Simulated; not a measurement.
# What other settings do to the phonons of Ti2CO2 monolayer, part 2 of 2

Wanted: the effect of changed and faulty phonon settings on Ti2CO2 monolayer.

DFT PBE, scalar-relativistic, plane waves, PAW; PAW set soft_1.

So far, highest frequency on the path or at a solved wavevector (cm⁻¹): step 3 (response at finite wavevector) 748.

## Step 4: Test: Raman on, field off

The change under test: Raman on, field off. Against the base run the input also has no q mesh, a 18×18×1 k mesh and a cap on SCF iterations.

This step: DFT PBE, scalar-relativistic, plane waves, PAW.

File input.yaml:

```yaml
crystal:
  lattice:
    - [3.0291224713, 0.0, 0.0]
    - [-1.5145612356, 2.6232970113, 0.0]
    - [0.0, 0.0, 32.6]
  atoms:
    - { symbol: C, position: [0.0, 0.0, 0.3067484663] }
    - { symbol: Ti, position: [0.3333333333, 0.6666666667, 0.3468405679] }
    - { symbol: Ti, position: [0.6666666667, 0.3333333333, 0.2666563646] }
    - { symbol: O, position: [0.6666666667, 0.3333333333, 0.374650916] }
    - { symbol: O, position: [0.3333333333, 0.6666666667, 0.2388460165] }
  periodic: [true, true, false]
kpoints:
  mp_grid: { grid: [18, 18, 1] }
hamiltonian:
  xc: pbe
  pseudopotentials: { kind: paw, paw: { folder: soft_1 } }
scf:
  occupations: { method: fixed }
  max_iter: 90
output:
  eigenvalues: true
phonons:
  method: dfpt
  dielectric: false
  raman: true
```

Started as:

```bash
> dft run input.yaml --threads 4 --pin off --max-ram 16384MiB --backend cpu --events-out ev --progress --plain --runs-dir out
```

Numbers of over 12 decimals in the logs are rounded to 6 here.

The program printed:

```text
Error: invalid value for `phonons.raman`: set without dielectric: true under method: dfpt — Raman tensors are formed of the response to a field; remove raman, or set dielectric: true
```

It took 0.02 s on 4 threads of Arm Neoverse V1, shared host; peak memory 0.033 GiB.

The program refused the input before any cycle.

The program's message: “Error: invalid value for `phonons.raman`: set without dielectric: true under method: dfpt — Raman tensors are formed of the response to a field; remove raman, or set dielectric: true”

The fault put into the input: Raman tensors without the field response.

## Step 5: Test: a typed displacement of 0.08 Å

The change under test: a typed displacement of 0.08 Å. A short step drowns in force noise and a long one picks up anharmonic terms. Against the base run the input also has finite displacements, to which this key belongs, in place of linear response, in the unit cell, no typed dielectric and Born tensors and a 18×18×1 k mesh.

This step: DFT PBE, scalar-relativistic, plane waves, PAW; PAW set soft_1.

Changes to input.yaml since step 4:

```diff
@@ -19,3 +19,2 @@
   occupations: { method: fixed }
-  max_iter: 90
 output:
@@ -23,4 +22,4 @@
 phonons:
-  method: dfpt
-  dielectric: false
-  raman: true
+  method: fd
+  supercell: [1, 1, 1]
+  amplitude: 0.08
```

The program printed:

```text
[...]
Crystal: 5 atoms, lattice volume = 259.049 Å³
Basis set: ecut = 420 eV, 4993 PW (Γ), exchange–correlation on 48×48×450 points (8 copies of the dense FFT grid, shifted against one another)
Bands: 25, of which v1, the nominal top of the filled ones, is band 20 counted from 1 (19 counted from 0)
Symmetry: 12 space group operations
k-points: 37 of 324
[...]
SCF iter   1: F=—  HF=-6397.696356 eV  |F-HF|=—  |Δ(HF+E_count)|=         —  Δρ=1.01e-1  dr2=3.13e1  ethr=3.10e-3  ⟨swp⟩=7.3  Hψ=5410  notcnv=0  defer=90
[...]
SCF iter  14: F=-6390.430158 eV  HF=-6390.430158 eV  |F-HF|=0.00e0  |Δ(HF+E_count)|=  8.68e-10  Δρ=2.44e-7  dr2=1.19e-10  ethr=2.50e-12  ⟨swp⟩=19.7  Hψ=6864  notcnv=0
SCF 1 converged in 14 iterations: F = -6390.430158 eV  dr2 = 1.19e-10
[...]
WARN: the harmonic batch is taken at displacements of 0.04 Å and a dr2 threshold of 1.0e-9 eV from here on, in place of the typed 0.08 Å and 1.0e-9 eV, a step that its levels, its solves or its constants may not bear out (scf.occupations.method, Limitations)
SCF iter   1: F=—  HF=-6397.696356 eV  |F-HF|=—  |Δ(HF+E_count)|=         —  Δρ=1.01e-1  dr2=3.13e1  ethr=3.10e-3  ⟨swp⟩=7.3  Hψ=5410  notcnv=0  defer=90
[...]
SCF iter  14: F=-6390.430158 eV  HF=-6390.430158 eV  |F-HF|=0.00e0  |Δ(HF+E_count)|=  8.68e-10  Δρ=2.44e-7  dr2=1.19e-10  ethr=2.50e-12  ⟨swp⟩=19.7  Hψ=6864  notcnv=0
SCF 2 converged in 14 iterations: F = -6390.430158 eV  dr2 = 1.19e-10
Symmetry: 2 space group operations
k-points: 91 of 324 (time reversal used)
[...]
iter 1 solved again at ethr=2.69e-5 eV; its pass at ethr=3.10e-3 eV (dr2=1.08e-2 eV) is discarded
[...]
SCF iter   9: F=-6390.423394 eV  HF=-6390.423394 eV  |F-HF|=8.73e-11  |Δ(HF+E_count)|=  3.57e-10  Δρ=1.63e-7  dr2=3.47e-11  ethr=1.00e-12  ⟨swp⟩=5.7  Hψ=13502  notcnv=0
SCF 3 converged in 9 iterations: F = -6390.423394 eV  dr2 = 3.47e-11
Symmetry: 6 space group operations
k-points: 37 of 324 (time reversal used)
[...]
SCF iter  14: F=-6390.412157 eV  HF=-6390.412157 eV  |F-HF|=2.82e-11  |Δ(HF+E_count)|=  4.18e-11  Δρ=7.69e-8  dr2=1.52e-11  ethr=1.00e-12  ⟨swp⟩=6.4  Hψ=3984  notcnv=0
SCF 4 converged in 14 iterations: F = -6390.412157 eV  dr2 = 1.52e-11
[...]
SCF iter  13: F=-6390.412157 eV  HF=-6390.412157 eV  |F-HF|=6.37e-12  |Δ(HF+E_count)|=  1.36e-11  Δρ=1.14e-7  dr2=4.59e-11  ethr=1.00e-12  ⟨swp⟩=7.4  Hψ=4514  notcnv=0
SCF 5 converged in 13 iterations: F = -6390.412157 eV  dr2 = 4.59e-11
[...]
SCF iter  13: F=-6390.421638 eV  HF=-6390.421638 eV  |F-HF|=4.91e-11  |Δ(HF+E_count)|=  8.73e-11  Δρ=1.41e-7  dr2=8.37e-11  ethr=1.00e-12  ⟨swp⟩=5.0  Hψ=11688  notcnv=0
SCF 6 converged in 13 iterations: F = -6390.421638 eV  dr2 = 8.37e-11
[...]
SCF iter  14: F=-6390.422635 eV  HF=-6390.422635 eV  |F-HF|=3.00e-11  |Δ(HF+E_count)|=  3.09e-11  Δρ=7.92e-8  dr2=2.37e-11  ethr=1.00e-12  ⟨swp⟩=6.6  Hψ=9608  notcnv=0
SCF 7 converged in 14 iterations: F = -6390.422635 eV  dr2 = 2.37e-11
[...]
SCF 8 converged in 15 iterations: F = -6390.420802 eV  dr2 = 2.50e-11
[...]
SCF 9 converged in 15 iterations: F = -6390.421265 eV  dr2 = 1.47e-11
the harmonic batch is solved at displacements of 0.02 Å and a dr2 threshold of 1.0e-9 eV too, to whose constants those of 0.04 Å and 1.0e-9 eV are held (scf.occupations.method, Limitations)
[...]
SCF 10 converged in 14 iterations: F = -6390.430158 eV  dr2 = 1.19e-10
[...]
SCF 11 converged in 9 iterations: F = -6390.428469 eV  dr2 = 1.37e-11
[...]
SCF 12 converged in 12 iterations: F = -6390.425656 eV  dr2 = 2.23e-11
[...]
SCF 13 converged in 12 iterations: F = -6390.425656 eV  dr2 = 3.58e-11
[...]
SCF 14 converged in 13 iterations: F = -6390.428097 eV  dr2 = 2.68e-11
[...]
SCF 15 converged in 13 iterations: F = -6390.428217 eV  dr2 = 3.08e-11
[...]
SCF 16 converged in 14 iterations: F = -6390.427860 eV  dr2 = 9.90e-11
[...]
SCF iter  13: F=-6390.427914 eV  HF=-6390.427914 eV  |F-HF|=8.19e-12  |Δ(HF+E_count)|=  3.58e-10  Δρ=1.73e-7  dr2=7.16e-11  ethr=1.00e-12  ⟨swp⟩=6.2  Hψ=12531  notcnv=0
SCF 17 converged in 13 iterations: F = -6390.427914 eV  dr2 = 7.16e-11
the harmonic batch is taken at displacements of 0.02 Å and a dr2 threshold of 1.0e-9 eV from here on, in place of 0.04 Å and 1.0e-9 eV, a step that its levels, its solves or its constants may not bear out (scf.occupations.method, Limitations); of what is allowed (1 % of a squared frequency or a pattern's product, and what the solves leave) the two part by 3.04
[...]
SCF iter   1: F=—  HF=-6397.696356 eV  |F-HF|=—  |Δ(HF+E_count)|=         —  Δρ=1.01e-1  dr2=3.13e1  ethr=3.10e-3  ⟨swp⟩=7.3  Hψ=5410  notcnv=0  defer=90
[...]
SCF iter  14: F=-6390.430158 eV  HF=-6390.430158 eV  |F-HF|=0.00e0  |Δ(HF+E_count)|=  8.68e-10  Δρ=2.44e-7  dr2=1.19e-10  ethr=2.50e-12  ⟨swp⟩=19.7  Hψ=6864  notcnv=0
SCF 18 converged in 14 iterations: F = -6390.430158 eV  dr2 = 1.19e-10
[...]
SCF iter   9: F=-6390.429736 eV  HF=-6390.429736 eV  |F-HF|=6.37e-12  |Δ(HF+E_count)|=  2.36e-11  Δρ=5.05e-8  dr2=5.64e-12  ethr=1.00e-12  ⟨swp⟩=7.0  Hψ=10931  notcnv=0
SCF 19 converged in 9 iterations: F = -6390.429736 eV  dr2 = 5.64e-12
[...]
SCF iter  12: F=-6390.429033 eV  HF=-6390.429033 eV  |F-HF|=2.36e-11  |Δ(HF+E_count)|=  3.09e-11  Δρ=5.43e-8  dr2=6.73e-12  ethr=1.00e-12  ⟨swp⟩=6.2  Hψ=4024  notcnv=0
SCF 20 converged in 12 iterations: F = -6390.429033 eV  dr2 = 6.73e-12
[...]
SCF iter  12: F=-6390.429033 eV  HF=-6390.429033 eV  |F-HF|=4.37e-11  |Δ(HF+E_count)|=  3.64e-11  Δρ=5.25e-8  dr2=3.80e-12  ethr=1.00e-12  ⟨swp⟩=6.3  Hψ=4058  notcnv=0
SCF 21 converged in 12 iterations: F = -6390.429033 eV  dr2 = 3.80e-12
[...]
SCF iter  12: F=-6390.429652 eV  HF=-6390.429652 eV  |F-HF|=3.18e-11  |Δ(HF+E_count)|=  1.18e-11  Δρ=7.64e-8  dr2=3.33e-11  ethr=1.00e-12  ⟨swp⟩=6.3  Hψ=9658  notcnv=0
SCF 22 converged in 12 iterations: F = -6390.429652 eV  dr2 = 3.33e-11
[...]
SCF iter  12: F=-6390.429665 eV  HF=-6390.429665 eV  |F-HF|=5.00e-11  |Δ(HF+E_count)|=  3.64e-12  Δρ=6.10e-8  dr2=1.09e-11  ethr=1.00e-12  ⟨swp⟩=4.9  Hψ=10739  notcnv=0
SCF 23 converged in 12 iterations: F = -6390.429665 eV  dr2 = 1.09e-11
[...]
SCF iter  13: F=-6390.429589 eV  HF=-6390.429589 eV  |F-HF|=3.55e-11  |Δ(HF+E_count)|=  2.64e-11  Δρ=4.85e-8  dr2=7.39e-12  ethr=1.00e-12  ⟨swp⟩=6.2  Hψ=9243  notcnv=0
SCF 24 converged in 13 iterations: F = -6390.429589 eV  dr2 = 7.39e-12
[...]
SCF iter  13: F=-6390.429593 eV  HF=-6390.429593 eV  |F-HF|=4.37e-11  |Δ(HF+E_count)|=  1.09e-11  Δρ=6.94e-8  dr2=5.05e-11  ethr=1.00e-12  ⟨swp⟩=7.0  Hψ=10349  notcnv=0
SCF 25 converged in 13 iterations: F = -6390.429593 eV  dr2 = 5.05e-11
[...]
SCF converged after 14 iterations
Free energy (F): -6390.430158 eV
[...]
Internal energy: -6390.430158 eV  (E = F + TS)
E sigma→0 (E₀):  -6390.430158 eV
Fermi energy:    -5.791782 eV
[...]
--- Forces (eV/Å), atoms counted from 1 ---
  atom   1  C      0.00000000     0.00000000     0.00000000
  atom   2  Ti     0.00000000    -0.00000000     0.00024537
  atom   3  Ti    -0.00000000     0.00000000    -0.00024537
  atom   4  O      0.00000000    -0.00000000    -0.00022093
  atom   5  O     -0.00000000     0.00000000     0.00022093
  max |Σ_I F_I| component: 1.85e-17 eV/Å
--- Band table (eV; the first three rows and the last of 37) ---
  k-point 0: bands = [... 16 lower, -10.2665, -6.9101, -5.7918, -5.7918, -5.1555, -5.1555, -4.3463, -4.3463, ... 1 higher]
  k-point 1: bands = [... 16 lower, -10.1813, -6.8490, -6.1968, -6.0574, -4.9846, -4.8883, -4.4615, -4.3377, ... 1 higher]
  k-point 2: bands = [... 16 lower, -9.9937, -6.9257, -6.7356, -6.4634, -4.9980, -4.5590, -4.3546, -4.2245, ... 1 higher]
  k-point 36: bands = [... 16 lower, -9.8829, -8.9212, -8.6145, -8.6145, -4.6532, -4.2322, -4.2322, -3.4316, ... 1 higher]
--- Phonons: 7 displaced members + reference (amplitude 0.01 Å, Σ member SCF iterations 83) ---
  symmetry images taken by strict's conditions (phonons.symmetry_images: auto; settled by no image being taken that strict refuses)
  ASR residual: 3.176e-3 → 0.000e0 eV/Å²; symmetrization residual: 1.954e-3 eV/Å²
  largest component of a force at the reference: 2.5e-4 eV/Å
  ASR residual per site (eV/Å²): 3.18e-3 2.21e-3 2.21e-3 8.04e-4 8.04e-4
[...]
```

Run time: 5.8 min. Hardware: 4 threads; peak memory 0.92 GiB.

This step gave:

```
sum-rule residual before enforcement : 0.003176 eV/Å²
```

Without the LO-TO term. Patterns of degenerate modes are one choice out of their space. The modes at Γ (shares of kinetic energy by element, %):

| mode | frequency (cm⁻¹) | symmetry | C % | Ti % | O % |
| --- | --- | --- | --- | --- | --- |
| 1 | 0.0 | acoustic | 9 | 69 | 23 |
| 2 | 0.0 | acoustic | 9 | 69 | 23 |
| 3 | 0.0 | acoustic | 9 | 69 | 23 |
| 4 | 126.4 | Eg | 0 | 89 | 11 |
| 5 | 126.4 | Eg | 0 | 89 | 11 |
| 6 | 225.4 | Eu | 22 | 31 | 47 |
| 7 | 225.4 | Eu | 22 | 31 | 47 |
| 8 | 284.6 | A1g | 0 | 68 | 32 |
| 9 | 405.8 | Eg | 0 | 11 | 89 |
| 10 | 405.8 | Eg | 0 | 11 | 89 |
| 11 | 508.8 | Eu | 70 | 0 | 30 |
| 12 | 508.8 | Eu | 70 | 0 | 30 |
| 13 | 577.6 | A2u | 1 | 23 | 77 |
| 14 | 587.2 | A1g | 0 | 32 | 68 |
| 15 | 747.9 | A2u | 91 | 9 | 1 |

With finite displacements and a typed displacement of 0.08 Å in place of linear response, the modes at Γ move by up to 0.3 cm⁻¹. The program judged the typed step too long and went on with 0.01 Å, as its log says.

## Step 6: Test: Fermi-Dirac smearing 0.025 eV

The change under test: Fermi-Dirac smearing 0.025 eV. Smearing changes how the states near the Fermi level or the gap screen a displacement. Against the base run the input also has a 2×2×1 q mesh, no typed dielectric and Born tensors and a 18×18×1 k mesh.

Changes to input.yaml since step 5:

```diff
@@ -18,3 +18,3 @@
 scf:
-  occupations: { method: fixed }
+  occupations: { method: fermi_dirac, width: 0.025 }
 output:
@@ -22,4 +22,11 @@
 phonons:
-  method: fd
-  supercell: [1, 1, 1]
-  amplitude: 0.08
+  method: dfpt
+  qmesh: [2, 2, 1]
+  temperatures: { t_max: 1000, t_step: 50 }
+  qpath:
+    path:
+      - [0.0, 0.0, 0.0]
+      - [0.5, 0.0, 0.0]
+      - [0.33333333, 0.33333333, 0.0]
+      - [0.0, 0.0, 0.0]
+    npoints: 10
```

The program printed:

```text
[...]
Crystal: 5 atoms, lattice volume = 259.049 Å³
Basis set: ecut = 420 eV, 4993 PW (Γ), exchange–correlation on 48×48×450 points (8 copies of the dense FFT grid, shifted against one another)
Bands: 25, of which v1, the nominal top of the filled ones, is band 20 counted from 1 (19 counted from 0)
Symmetry: 12 space group operations
k-points: 37 of 324 (irreducible under 6 space group operations, time reversal used)
[...]
SCF iter   1: F=—  HF=-6397.697322 eV  |F-HF|=—  |Δ(HF+E_count)|=         —  Δρ=1.01e-1  dr2=3.13e1  ethr=3.10e-3  ⟨swp⟩=11.2  Hψ=6697  notcnv=0
[...]
SCF iter  14: F=-6390.430160 eV  HF=-6390.430160 eV  |F-HF|=3.64e-12  |Δ(HF+E_count)|=  1.09e-11  Δρ=4.82e-8  dr2=4.84e-12  ethr=1.00e-12  ⟨swp⟩=14.2  Hψ=7417  notcnv=0
SCF 1 converged in 14 iterations: F = -6390.430160 eV  dr2 = 4.84e-12
[...]
WARN: eigensolver did not converge (k=20): 1 band(s) unlocked after 2 eigensolves, warm-restarted (20 sweeps on the last) at ethr=1.21e-12 eV (storage-precision floor; scheduled 1.00e-12 eV) (lowest unlocked band 24, counted from 0; max residual 1.61e-5 eV among the unlocked bands, 1.61e-5 eV over every band; other slots of this pass that fall short are told together in one closing line; warning suppressed until the next SCF loop or pass starts)
WARN: eigensolver did not converge in 7 slots of this pass, the one above among them; of largest residual over every band (k=25): 1 band(s) unlocked (lowest unlocked band 24, counted from 0; max residual 3.27e-3 eV among the unlocked bands, 3.27e-3 eV over every band); of lowest unlocked band (k=20): band 24
[...]
SCF converged after 14 iterations
Free energy (F): -6390.430160 eV
[...]
Internal energy: -6390.430148 eV  (E = F + TS)
E sigma→0 (E₀):  -6390.430154 eV
Entropy (-TS):   -0.000012 eV (-0.002 meV/atom)
Fermi energy:    -5.641463 eV
[...]
--- Band table (eV; the first three rows and the last of 37) ---
  k-point 0: bands = [... 16 lower, -10.2665, -6.9101, -5.7918, -5.7918, -5.1555, -5.1555, -4.3463, -4.3463, ... 1 higher]
  k-point 1: bands = [... 16 lower, -10.1813, -6.8490, -6.1968, -6.0574, -4.9846, -4.8883, -4.4615, -4.3377, ... 1 higher]
  k-point 2: bands = [... 16 lower, -9.9937, -6.9257, -6.7356, -6.4634, -4.9980, -4.5591, -4.3546, -4.2245, ... 1 higher]
  k-point 36: bands = [... 16 lower, -9.8829, -8.9212, -8.6145, -8.6145, -4.6532, -4.2322, -4.2322, -3.4316, ... 1 higher]
[...]
ASR residual: 6.988e-5 → 0.000e0 eV/Å²; symmetrization residual: 4.971e-6 eV/Å²
[...]
ASR residual per site (eV/Å²): 1.29e-5 3.63e-5 2.98e-5 6.80e-5 6.99e-5
[...]
--- Phonons (arbitrary-q DFPT): 2 irreducible q on the 2×2×1 mesh ---
[...]
interpolated dispersion: 31 rows × 15 modes
[...]
zero-point energy: 0.357084 eV/cell   skipped modes (ω ≤ 0): 6, of them read as no rigid motion or as one in doubt: 3 (4.167e-2 modes/cell left out, lowest -23.53 cm⁻¹)   left out of the sums: 3.13e-3 of the cell's modes: C_V's classical limit lies that fraction below 3 k_B per atom; for a crystal, a wire or a layer, F and S can be off by more, and a phonons.interpolated_qmesh denser along its periods is the remedy for the sampling
```

It took 9.1 min on 4 threads; peak memory 1.9 GiB.

This step gave:

```yaml
sum_rule_residual_before_enforcement: 6.99e-5 eV/Å²
lowest_frequency_on_the_path: -21.88 cm⁻¹
lowest_optical_zone_centre_mode: 126.3 cm⁻¹
lowest_mode_on_the_q_mesh_acoustic_modes_at_gamma_apart: 126.3 cm⁻¹
```

Frequencies (cm⁻¹) solved at each irreducible wavevector; negative means imaginary. Frequencies by wavevector, by row:

| q in reciprocal lattice units | star | mode 1 | mode 2 | mode 3 | mode 4 | mode 13 | mode 14 | mode 15 |
| --- | --- | --- | --- | --- | --- | --- | --- | --- |
| 0 0 0 | 1 | 0 | 0 | 0 | 126.3 | 577.5 | 587.1 | 747.9 |
| 0 -0.5 0 | 3 | 157.2 | 159 | 177 | 179.9 | 547.8 | 623.8 | 702.7 |

Without the LO-TO term. Patterns of degenerate modes are one choice out of their space. The modes at Γ (shares of kinetic energy by element, %):

| mode | frequency (cm⁻¹) | symmetry | C % | Ti % | O % |
| --- | --- | --- | --- | --- | --- |
| 1 | 0.0 | acoustic | 9 | 69 | 23 |
| 2 | 0.0 | acoustic | 9 | 69 | 23 |
| 3 | 0.0 | acoustic | 9 | 69 | 23 |
| 4 | 126.3 | Eg | 0 | 89 | 11 |
| 5 | 126.3 | Eg | 0 | 89 | 11 |
| 6 | 225.2 | Eu | 22 | 31 | 47 |
| 7 | 225.2 | Eu | 22 | 31 | 47 |
| 8 | 284.5 | A1g | 0 | 68 | 32 |
| 9 | 405.6 | Eg | 0 | 11 | 89 |
| 10 | 405.6 | Eg | 0 | 11 | 89 |
| 11 | 508.7 | Eu | 70 | 0 | 30 |
| 12 | 508.7 | Eu | 70 | 0 | 30 |
| 13 | 577.5 | A2u | 1 | 23 | 77 |
| 14 | 587.1 | A1g | 0 | 32 | 68 |
| 15 | 747.9 | A2u | 91 | 9 | 1 |

With Fermi-Dirac smearing 0.025 eV the modes at Γ move by up to 0.1 cm⁻¹. The gap is many times the width, so the smearing changes the occupations by next to nothing.

## Step 7: Summary of results

* highest optical mode at the zone centre (no LO-TO term), base: 748 cm⁻¹
* lowest optical zone-centre mode, base: 126 cm⁻¹
* highest optical mode at the zone centre (no LO-TO term), a typed displacement of 0.08 Å: 748 cm⁻¹
* lowest optical zone-centre mode, a typed displacement of 0.08 Å: 126 cm⁻¹
* highest optical mode at the zone centre (no LO-TO term), Fermi-Dirac smearing 0.025 eV: 748 cm⁻¹
* lowest optical zone-centre mode, Fermi-Dirac smearing 0.025 eV: 126 cm⁻¹

With Raman on, field off the run was refused at the start: Raman tensors without the field response. With finite displacements and a typed displacement of 0.08 Å in place of linear response, the modes at Γ move by up to 0.3 cm⁻¹. The program judged the typed step too long and went on with 0.01 Å, as its log says. With Fermi-Dirac smearing 0.025 eV the modes at Γ move by up to 0.1 cm⁻¹. The gap is many times the width, so the smearing changes the occupations by next to nothing. In a sheet or slab the interpolated bending branch near Γ is rough, since the rotational sum rule isn't imposed. Dielectric tensors refer to the cell with its vacuum. The starting cell was built on a prototype and not taken from a measurement. These are harmonic frequencies at zero temperature: anharmonic shifts, linewidths and thermal expansion are left out.

[Logs are printed without paths, hosts, clocks, repeated set-up lines and the standing remarks that a program may print on its own settings, such as how far it seeks lower states.]

[Hosts, paths, dates, database ids (printed as entryN), source tags and the programs' standing remarks are cut or masked in the printed files.]
